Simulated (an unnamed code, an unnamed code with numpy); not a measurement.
# Al2SbP (invented, CuAu-ordered zincblende type): doping and the phonons, part 2 of 2

Aim: how do added electrons or holes change the phonons of Al2SbP (invented, CuAu-ordered zincblende type)? The cell was relaxed beforehand at this level; its volume lies 3.2 % over that of the starting entry.

unnamed code; DFT LDA, scalar-relativistic, plane waves, PAW.

So far. Step 2 (Tighter thresholds): Little changed from the start: no atom moved by 0.005 Å and no cell edge by 0.1 %. The relaxed cell has a = 4.071, c = 5.777 Å (conventional setting).

## Step 8: Phonons, charge -0.04 e/cell

input.yaml

```yaml
crystal:
  lattice:
    - [4.0711574223, 0.0, 0.0]
    - [0.0, 4.0711574223, 0.0]
    - [0.0, 0.0, 5.7774493459]
  atoms:
    - { symbol: P, position: [0.0, 0.0, 0.0] }
    - { symbol: Sb, position: [0.5, 0.5, 0.5] }
    - { symbol: Al, position: [0.0, 0.5, 0.222158027] }
    - { symbol: Al, position: [0.5, 0.0, 0.777841973] }
total_charge: -0.04
kpoints:
  mp_grid: { grid: [8, 8, 6] }
hamiltonian:
  xc: lda
scf:
  occupations: { method: fermi_dirac, width: 0.05 }
  n_extra_bands: 10
output:
  eigenvalues: true
phonons:
  method: dfpt
```

On the command line:

```console
$ dft run input.yaml --threads 4 --pin off --max-ram 8192MiB --backend cpu --events-out ev --progress --plain --runs-dir out
```

Numbers of over 12 decimals in the logs are rounded to 6 here.

What it wrote:

```text
[...]
Crystal: 4 atoms, lattice volume = 95.757 Å³
Basis set: ecut = 420 eV, 1875 PW (Γ), exchange–correlation on 60×60×80 points (8 copies of the dense FFT grid, shifted against one another)
Bands: 24, of which v1, the nominal top of the filled ones, is band 13 counted from 1 (12 counted from 0)
Symmetry: 8 space group operations
k-points: 100 of 384 (irreducible under 4 space group operations, time reversal used)
[...]
k-point 1: bands = [... 9 lower, 3.3978, 5.0229, 5.8160, 5.8160, 6.9193, 7.6050, 9.0868, 9.5101, ... 7 higher]
  k-point 2: bands = [... 9 lower, 3.5609, 3.8586, 5.3778, 5.3778, 7.2877, 7.9099, 9.0738, 9.9806, ... 7 higher]
  k-point 99: bands = [... 9 lower, 2.6162, 2.6162, 2.8960, 2.9075, 9.7881, 9.8901, 10.7973, 10.7973, ... 7 higher]
[...]
ASR residual: 1.317e-5 → 0.000e0 eV/Å²; symmetrization residual: 1.229e-5 eV/Å²
  ASR residual per site (eV/Å²): 1.32e-5 5.50e-6 1.02e-5 1.02e-5
[...]
[key lines of the parts left out:]
SCF converged after 11 iterations
Free energy (F): -8088.495389 eV
Fermi energy:    6.995711 eV
```

Elapsed: 31 s, on 4 threads of Arm Neoverse V2, shared host; peak memory 0.93 GiB; 1.9 min of CPU time.

## Step 9: Self-consistent run, charge 0 e/cell

Changes to input.yaml since step 8:

```diff
@@ -10,3 +10,2 @@
     - { symbol: Al, position: [0.5, 0.0, 0.777841973] }
-total_charge: -0.04
 kpoints:
@@ -19,4 +18,5 @@
 output:
+  forces: true
+  stress: true
   eigenvalues: true
-phonons:
-  method: dfpt
+  populations: true
```

What it wrote:

```text
[...]
Crystal: 4 atoms, lattice volume = 95.757 Å³
Basis set: ecut = 420 eV, 1875 PW (Γ)
Bands: 23, of which v1, the nominal top of the filled ones, is band 13 counted from 1 (12 counted from 0)
Symmetry: 8 space group operations
[...]
k-points: 60 of 384 (time reversal used)
[...]
k-point 2: bands = [... 9 lower, 3.5588, 3.8642, 5.3937, 5.3937, 7.2918, 7.9087, 9.0922, 9.9954, ... 6 higher]
  k-point 59: bands = [... 9 lower, 2.6289, 2.6289, 2.9042, 2.9127, 9.7898, 9.9113, 10.8079, 10.8079, ... 6 higher]
--- Löwdin populations: 4 sites ---
  site symbol       q [e]
     0      P      5.2902
     1     Sb     15.0182
     2     Al      2.7899
     3     Al      2.7899
  spilling = 0.004301 (of n_electrons = 26.000000)
[key lines of the parts left out:]
SCF converged after 6 iterations
Free energy (F): -8088.769042 eV
Fermi energy:    6.366561 eV
P = ⅓ Tr σ = 0.0022 GPa (0.022 kbar)
```

The job ended after 3.4 s (4 threads; peak memory 0.41 GiB; 13 s of CPU time).

At this level the gap is 0.55 eV on the k-mesh of the self-consistent run, which can miss the band edges.

## Step 10: Phonons, charge 0 e/cell

Changes to input.yaml since step 9:

```diff
@@ -18,5 +18,4 @@
 output:
-  forces: true
-  stress: true
   eigenvalues: true
-  populations: true
+phonons:
+  method: dfpt
```

What it wrote:

```text
[...]
Crystal: 4 atoms, lattice volume = 95.757 Å³
Basis set: ecut = 420 eV, 1875 PW (Γ), exchange–correlation on 60×60×80 points (8 copies of the dense FFT grid, shifted against one another)
Bands: 23, of which v1, the nominal top of the filled ones, is band 13 counted from 1 (12 counted from 0)
Symmetry: 8 space group operations
k-points: 100 of 384 (irreducible under 4 space group operations, time reversal used)
[...]
k-point 1: bands = [... 9 lower, 3.3976, 5.0281, 5.8301, 5.8301, 6.9231, 7.6062, 9.1007, 9.5259, ... 6 higher]
  k-point 2: bands = [... 9 lower, 3.5588, 3.8642, 5.3937, 5.3937, 7.2918, 7.9087, 9.0921, 9.9953, ... 6 higher]
  k-point 99: bands = [... 9 lower, 2.6289, 2.6289, 2.9042, 2.9126, 9.7897, 9.9113, 10.8079, 10.8079, ... 6 higher]
[...]
ASR residual: 3.042e-5 → 0.000e0 eV/Å²; symmetrization residual: 1.299e-5 eV/Å²
  ASR residual per site (eV/Å²): 6.59e-6 3.04e-5 8.68e-6 8.68e-6
[...]
[key lines of the parts left out:]
SCF converged after 9 iterations
Free energy (F): -8088.769043 eV
Fermi energy:    6.366512 eV
```

Run time: 28 s. Hardware: 4 threads; peak memory 0.92 GiB.

## Step 11: Ground state, charge 0.04 e/cell

Changes to input.yaml since step 10:

```diff
@@ -10,2 +10,3 @@
     - { symbol: Al, position: [0.5, 0.0, 0.777841973] }
+total_charge: 0.04
 kpoints:
@@ -18,4 +19,5 @@
 output:
+  forces: true
+  stress: true
   eigenvalues: true
-phonons:
-  method: dfpt
+  populations: true
```

What it wrote:

```text
[...]
Crystal: 4 atoms, lattice volume = 95.757 Å³
Basis set: ecut = 420 eV, 1875 PW (Γ)
Bands: 23, of which v1, the nominal top of the filled ones, is band 13 counted from 1 (12 counted from 0)
Symmetry: 8 space group operations
[...]
k-points: 60 of 384 (time reversal used)
[...]
k-point 2: bands = [... 9 lower, 3.5685, 3.8663, 5.3832, 5.3832, 7.3036, 7.9242, 9.0893, 9.9937, ... 6 higher]
  k-point 59: bands = [... 9 lower, 2.6267, 2.6267, 2.9144, 2.9147, 9.7967, 9.9151, 10.8075, 10.8075, ... 6 higher]
--- Löwdin populations: 4 sites ---
  site symbol       q [e]
     0      P      5.2823
     1     Sb     15.0000
     2     Al      2.7833
     3     Al      2.7833
  spilling = 0.004283 (of n_electrons = 25.960000)
[key lines of the parts left out:]
SCF converged after 8 iterations
Free energy (F): -8089.011519 eV
Fermi energy:    5.972715 eV
P = ⅓ Tr σ = 0.1126 GPa (1.126 kbar)
```

Elapsed: 3.8 s, on 4 threads; peak memory 0.42 GiB; 14 s of CPU time.

## Step 12: Phonons, charge 0.04 e/cell

Changes to input.yaml since step 11:

```diff
@@ -19,5 +19,4 @@
 output:
-  forces: true
-  stress: true
   eigenvalues: true
-  populations: true
+phonons:
+  method: dfpt
```

What it wrote:

```text
[...]
Crystal: 4 atoms, lattice volume = 95.757 Å³
Basis set: ecut = 420 eV, 1875 PW (Γ), exchange–correlation on 60×60×80 points (8 copies of the dense FFT grid, shifted against one another)
Bands: 23, of which v1, the nominal top of the filled ones, is band 13 counted from 1 (12 counted from 0)
Symmetry: 8 space group operations
k-points: 100 of 384 (irreducible under 4 space group operations, time reversal used)
[...]
k-point 1: bands = [... 9 lower, 3.4055, 5.0300, 5.8202, 5.8202, 6.9357, 7.6195, 9.0977, 9.5244, ... 6 higher]
  k-point 2: bands = [... 9 lower, 3.5684, 3.8663, 5.3833, 5.3833, 7.3036, 7.9242, 9.0894, 9.9937, ... 6 higher]
  k-point 99: bands = [... 9 lower, 2.6267, 2.6267, 2.9143, 2.9148, 9.7967, 9.9152, 10.8075, 10.8075, ... 6 higher]
[...]
ASR residual: 2.026e-5 → 0.000e0 eV/Å²; symmetrization residual: 1.422e-5 eV/Å²
  ASR residual per site (eV/Å²): 2.03e-5 1.26e-5 1.32e-5 1.32e-5
[...]
[key lines of the parts left out:]
SCF converged after 11 iterations
Free energy (F): -8089.011521 eV
Fermi energy:    5.972735 eV
```

It took 30 s on 4 threads; peak memory 0.92 GiB.

## Step 13: Ground state, charge 0.16 e/cell

Changes to input.yaml since step 12:

```diff
@@ -10,3 +10,3 @@
     - { symbol: Al, position: [0.5, 0.0, 0.777841973] }
-total_charge: 0.04
+total_charge: 0.16
 kpoints:
@@ -19,4 +19,5 @@
 output:
+  forces: true
+  stress: true
   eigenvalues: true
-phonons:
-  method: dfpt
+  populations: true
```

What it wrote:

```text
[...]
Crystal: 4 atoms, lattice volume = 95.757 Å³
Basis set: ecut = 420 eV, 1875 PW (Γ)
Bands: 23, of which v1, the nominal top of the filled ones, is band 13 counted from 1 (12 counted from 0)
Symmetry: 8 space group operations
[...]
k-points: 60 of 384 (time reversal used)
[...]
k-point 2: bands = [... 9 lower, 3.6030, 3.8736, 5.3506, 5.3506, 7.3402, 7.9736, 9.0793, 9.9885, ... 6 higher]
  k-point 59: bands = [... 9 lower, 2.6218, 2.6218, 2.9163, 2.9488, 9.8182, 9.9277, 10.8068, 10.8068, ... 6 higher]
--- Löwdin populations: 4 sites ---
  site symbol       q [e]
     0      P      5.2611
     1     Sb     14.9460
     2     Al      2.7615
     3     Al      2.7615
  spilling = 0.004249 (of n_electrons = 25.840000)
[key lines of the parts left out:]
SCF converged after 8 iterations
Free energy (F): -8089.713981 eV
Fermi energy:    5.771648 eV
P = ⅓ Tr σ = 0.4790 GPa (4.790 kbar)
```

Elapsed: 3.8 s, on 4 threads; peak memory 0.42 GiB; 14 s of CPU time.

## Step 14: Phonons, charge 0.16 e/cell

Changes to input.yaml since step 13:

```diff
@@ -19,5 +19,4 @@
 output:
-  forces: true
-  stress: true
   eigenvalues: true
-  populations: true
+phonons:
+  method: dfpt
```

What it wrote:

```text
[...]
Crystal: 4 atoms, lattice volume = 95.757 Å³
Basis set: ecut = 420 eV, 1875 PW (Γ), exchange–correlation on 60×60×80 points (8 copies of the dense FFT grid, shifted against one another)
Bands: 23, of which v1, the nominal top of the filled ones, is band 13 counted from 1 (12 counted from 0)
Symmetry: 8 space group operations
k-points: 100 of 384 (irreducible under 4 space group operations, time reversal used)
[...]
k-point 1: bands = [... 9 lower, 3.4340, 5.0365, 5.7904, 5.7904, 6.9743, 7.6617, 9.0881, 9.5199, ... 6 higher]
  k-point 2: bands = [... 9 lower, 3.6029, 3.8736, 5.3506, 5.3506, 7.3402, 7.9736, 9.0793, 9.9885, ... 6 higher]
  k-point 99: bands = [... 9 lower, 2.6218, 2.6218, 2.9162, 2.9488, 9.8181, 9.9277, 10.8068, 10.8068, ... 6 higher]
[...]
ASR residual: 1.467e-5 → 0.000e0 eV/Å²; symmetrization residual: 1.588e-5 eV/Å²
  ASR residual per site (eV/Å²): 6.82e-6 7.11e-6 1.47e-5 1.47e-5
[...]
[key lines of the parts left out:]
SCF converged after 11 iterations
Free energy (F): -8089.713983 eV
Fermi energy:    5.771643 eV
```

Run time: 30 s. Hardware: 4 threads; peak memory 0.92 GiB.

## Step 15: Self-consistent run, charge 0.4 e/cell

Changes to input.yaml since step 14:

```diff
@@ -10,3 +10,3 @@
     - { symbol: Al, position: [0.5, 0.0, 0.777841973] }
-total_charge: 0.16
+total_charge: 0.4
 kpoints:
@@ -19,4 +19,5 @@
 output:
+  forces: true
+  stress: true
   eigenvalues: true
-phonons:
-  method: dfpt
+  populations: true
```

What it wrote:

```text
[...]
Crystal: 4 atoms, lattice volume = 95.757 Å³
Basis set: ecut = 420 eV, 1875 PW (Γ)
Bands: 23, of which v1, the nominal top of the filled ones, is band 13 counted from 1 (12 counted from 0)
Symmetry: 8 space group operations
[...]
k-points: 60 of 384 (time reversal used)
[...]
k-point 2: bands = [... 9 lower, 3.6592, 3.8804, 5.2963, 5.2963, 7.4076, 8.0644, 9.0685, 9.9808, ... 6 higher]
  k-point 59: bands = [... 9 lower, 2.6198, 2.6198, 2.9186, 3.0018, 9.8608, 9.9544, 10.8070, 10.8070, ... 6 higher]
--- Löwdin populations: 4 sites ---
  site symbol       q [e]
     0      P      5.2136
     1     Sb     14.8426
     2     Al      2.7182
     3     Al      2.7182
  spilling = 0.004198 (of n_electrons = 25.600000)
[key lines of the parts left out:]
SCF converged after 8 iterations
Free energy (F): -8091.071891 eV
Fermi energy:    5.551382 eV
P = ⅓ Tr σ = 1.2403 GPa (12.403 kbar)
```

Run time: 4 s. Hardware: 4 threads; peak memory 0.42 GiB; 15 s of CPU time.

## Step 16: Phonons, charge 0.4 e/cell

Changes to input.yaml since step 15:

```diff
@@ -19,5 +19,4 @@
 output:
-  forces: true
-  stress: true
   eigenvalues: true
-  populations: true
+phonons:
+  method: dfpt
```

What it wrote:

```text
[...]
Crystal: 4 atoms, lattice volume = 95.757 Å³
Basis set: ecut = 420 eV, 1875 PW (Γ), exchange–correlation on 60×60×80 points (8 copies of the dense FFT grid, shifted against one another)
Bands: 23, of which v1, the nominal top of the filled ones, is band 13 counted from 1 (12 counted from 0)
Symmetry: 8 space group operations
k-points: 100 of 384 (irreducible under 4 space group operations, time reversal used)
[...]
k-point 1: bands = [... 9 lower, 3.4798, 5.0402, 5.7406, 5.7406, 7.0456, 7.7387, 9.0711, 9.5203, ... 6 higher]
  k-point 2: bands = [... 9 lower, 3.6591, 3.8803, 5.2963, 5.2963, 7.4075, 8.0643, 9.0685, 9.9808, ... 6 higher]
  k-point 99: bands = [... 9 lower, 2.6198, 2.6198, 2.9185, 3.0018, 9.8607, 9.9544, 10.8069, 10.8069, ... 6 higher]
[...]
ASR residual: 2.506e-5 → 0.000e0 eV/Å²; symmetrization residual: 1.724e-5 eV/Å²
  ASR residual per site (eV/Å²): 3.86e-6 2.51e-5 1.06e-5 1.06e-5
[...]
[key lines of the parts left out:]
SCF converged after 11 iterations
Free energy (F): -8091.071892 eV
Fermi energy:    5.551336 eV
```

Run time: 30 s. Hardware: 4 threads; peak memory 0.93 GiB; 1.9 min of CPU time.

## Step 17: The series

This step: DFT LDA, scalar-relativistic, plane waves, PAW (unnamed code with numpy post-processing).

At the cell of the ground state; adiabatic phonons, no LO-TO term. Series, by row:

| cell charge x on a uniform background (positive: holes) (e/cell) | carriers (cm^-3) | pressure change (GPa) | gap between the band sets (eV) | Fermi level - valence top (eV) | largest force component (eV/Å) | highest Γ mode (cm⁻¹) | lowest optical Γ mode (cm⁻¹) | lowest mode off Γ (cm⁻¹) |
| --- | --- | --- | --- | --- | --- | --- | --- | --- |
| -0.4 | 4.18e21 | -1.41 | 0.6426 | 1.594 | 0.4119 | 376.2 | 90.5 | - |
| -0.16 | 1.67e21 | -0.661 | 0.6042 | 1.238 | 0.2197 | 383.2 | 93.6 | - |
| -0.04 | 4.18e20 | -0.177 | 0.563 | 0.9434 | 0.0606 | 389 | 94.4 | - |
| 0 | 0 | 0.001 | 0.5467 | - | 9.00e-4 | 390.2 | 93.5 | - |
| 0.04 | 4.18e20 | 0.112 | 0.5718 | -0.0827 | 0.0484 | 388 | 95.1 | - |
| 0.16 | 1.67e21 | 0.478 | 0.6477 | -0.2532 | 0.2108 | 382.1 | 95.2 | - |
| 0.4 | 4.18e21 | 1.239 | 0.7852 | -0.4221 | 0.4986 | 374.6 | 90 | - |

The frequency by cell charge x on a uniform background (positive: holes):

| cell charge x on a uniform background (positive: holes) (e/cell) | highest Γ mode (cm⁻¹) | lowest optical Γ mode (cm⁻¹) |
| --- | --- | --- |
| -0.400 | 376 | 90.5 |
| -0.160 | 383 | 93.6 |
| -0.040 | 389 | 94.4 |
| 0.000 | 390 | 93.5 |
| 0.040 | 388 | 95.1 |
| 0.160 | 382 | 95.2 |
| 0.400 | 375 | 90 |

## Step 18: Results

| Property | Result |
| --- | --- |
| cell charge x on a uniform background (positive: holes) (e/cell), first and last | -0.4 and 0.4 |
| pressure change (GPa), first and last | -1.41 and 1.239 |
| gap between the band sets (eV), first and last | 0.6426 and 0.7852 |
| Fermi level - valence top (eV), first and last | 1.594 and -0.4221 |
| largest force component (eV/Å), first and last | 0.4119 and 0.4986 |
| highest Γ mode (cm⁻¹), first and last | 376.2 and 374.6 |
| lowest optical Γ mode (cm⁻¹), first and last | 90.5 and 90 |

What this shows: With electrons at 4.2e21 cm⁻³ the highest zone-centre frequency falls by 3.6 %. With holes at 4.2e21 cm⁻³ the highest zone-centre frequency falls by 4.0 %. The highest zone-centre frequency goes from 390 to 375 cm⁻¹ at the last point. Frequencies are ranked by size, not followed by pattern, so where modes cross a single mode can soften far more than these figures show. In the members of the series only the zone centre was solved for the phonons. The ions stay at the places of the neutral crystal. The added charge is neutralised by a uniform background, so no dopant atoms are present, and the pressure of such a cell depends on that convention. Spin–orbit coupling is left out, which can shift and split bands of the heavier elements. The structure was built on a prototype and is not known to exist; its stability against other structures was not tested.

[Launcher and loader lines and one remark on files are left out of these logs.]

[Logs are printed without paths, hosts, clocks, repeated set-up lines and the standing remarks that a program may print on its own settings, such as how far it seeks lower states.]

[Hosts, paths, dates, database ids (printed as entryN), source tags and the programs' standing remarks are cut or masked in the printed files.]
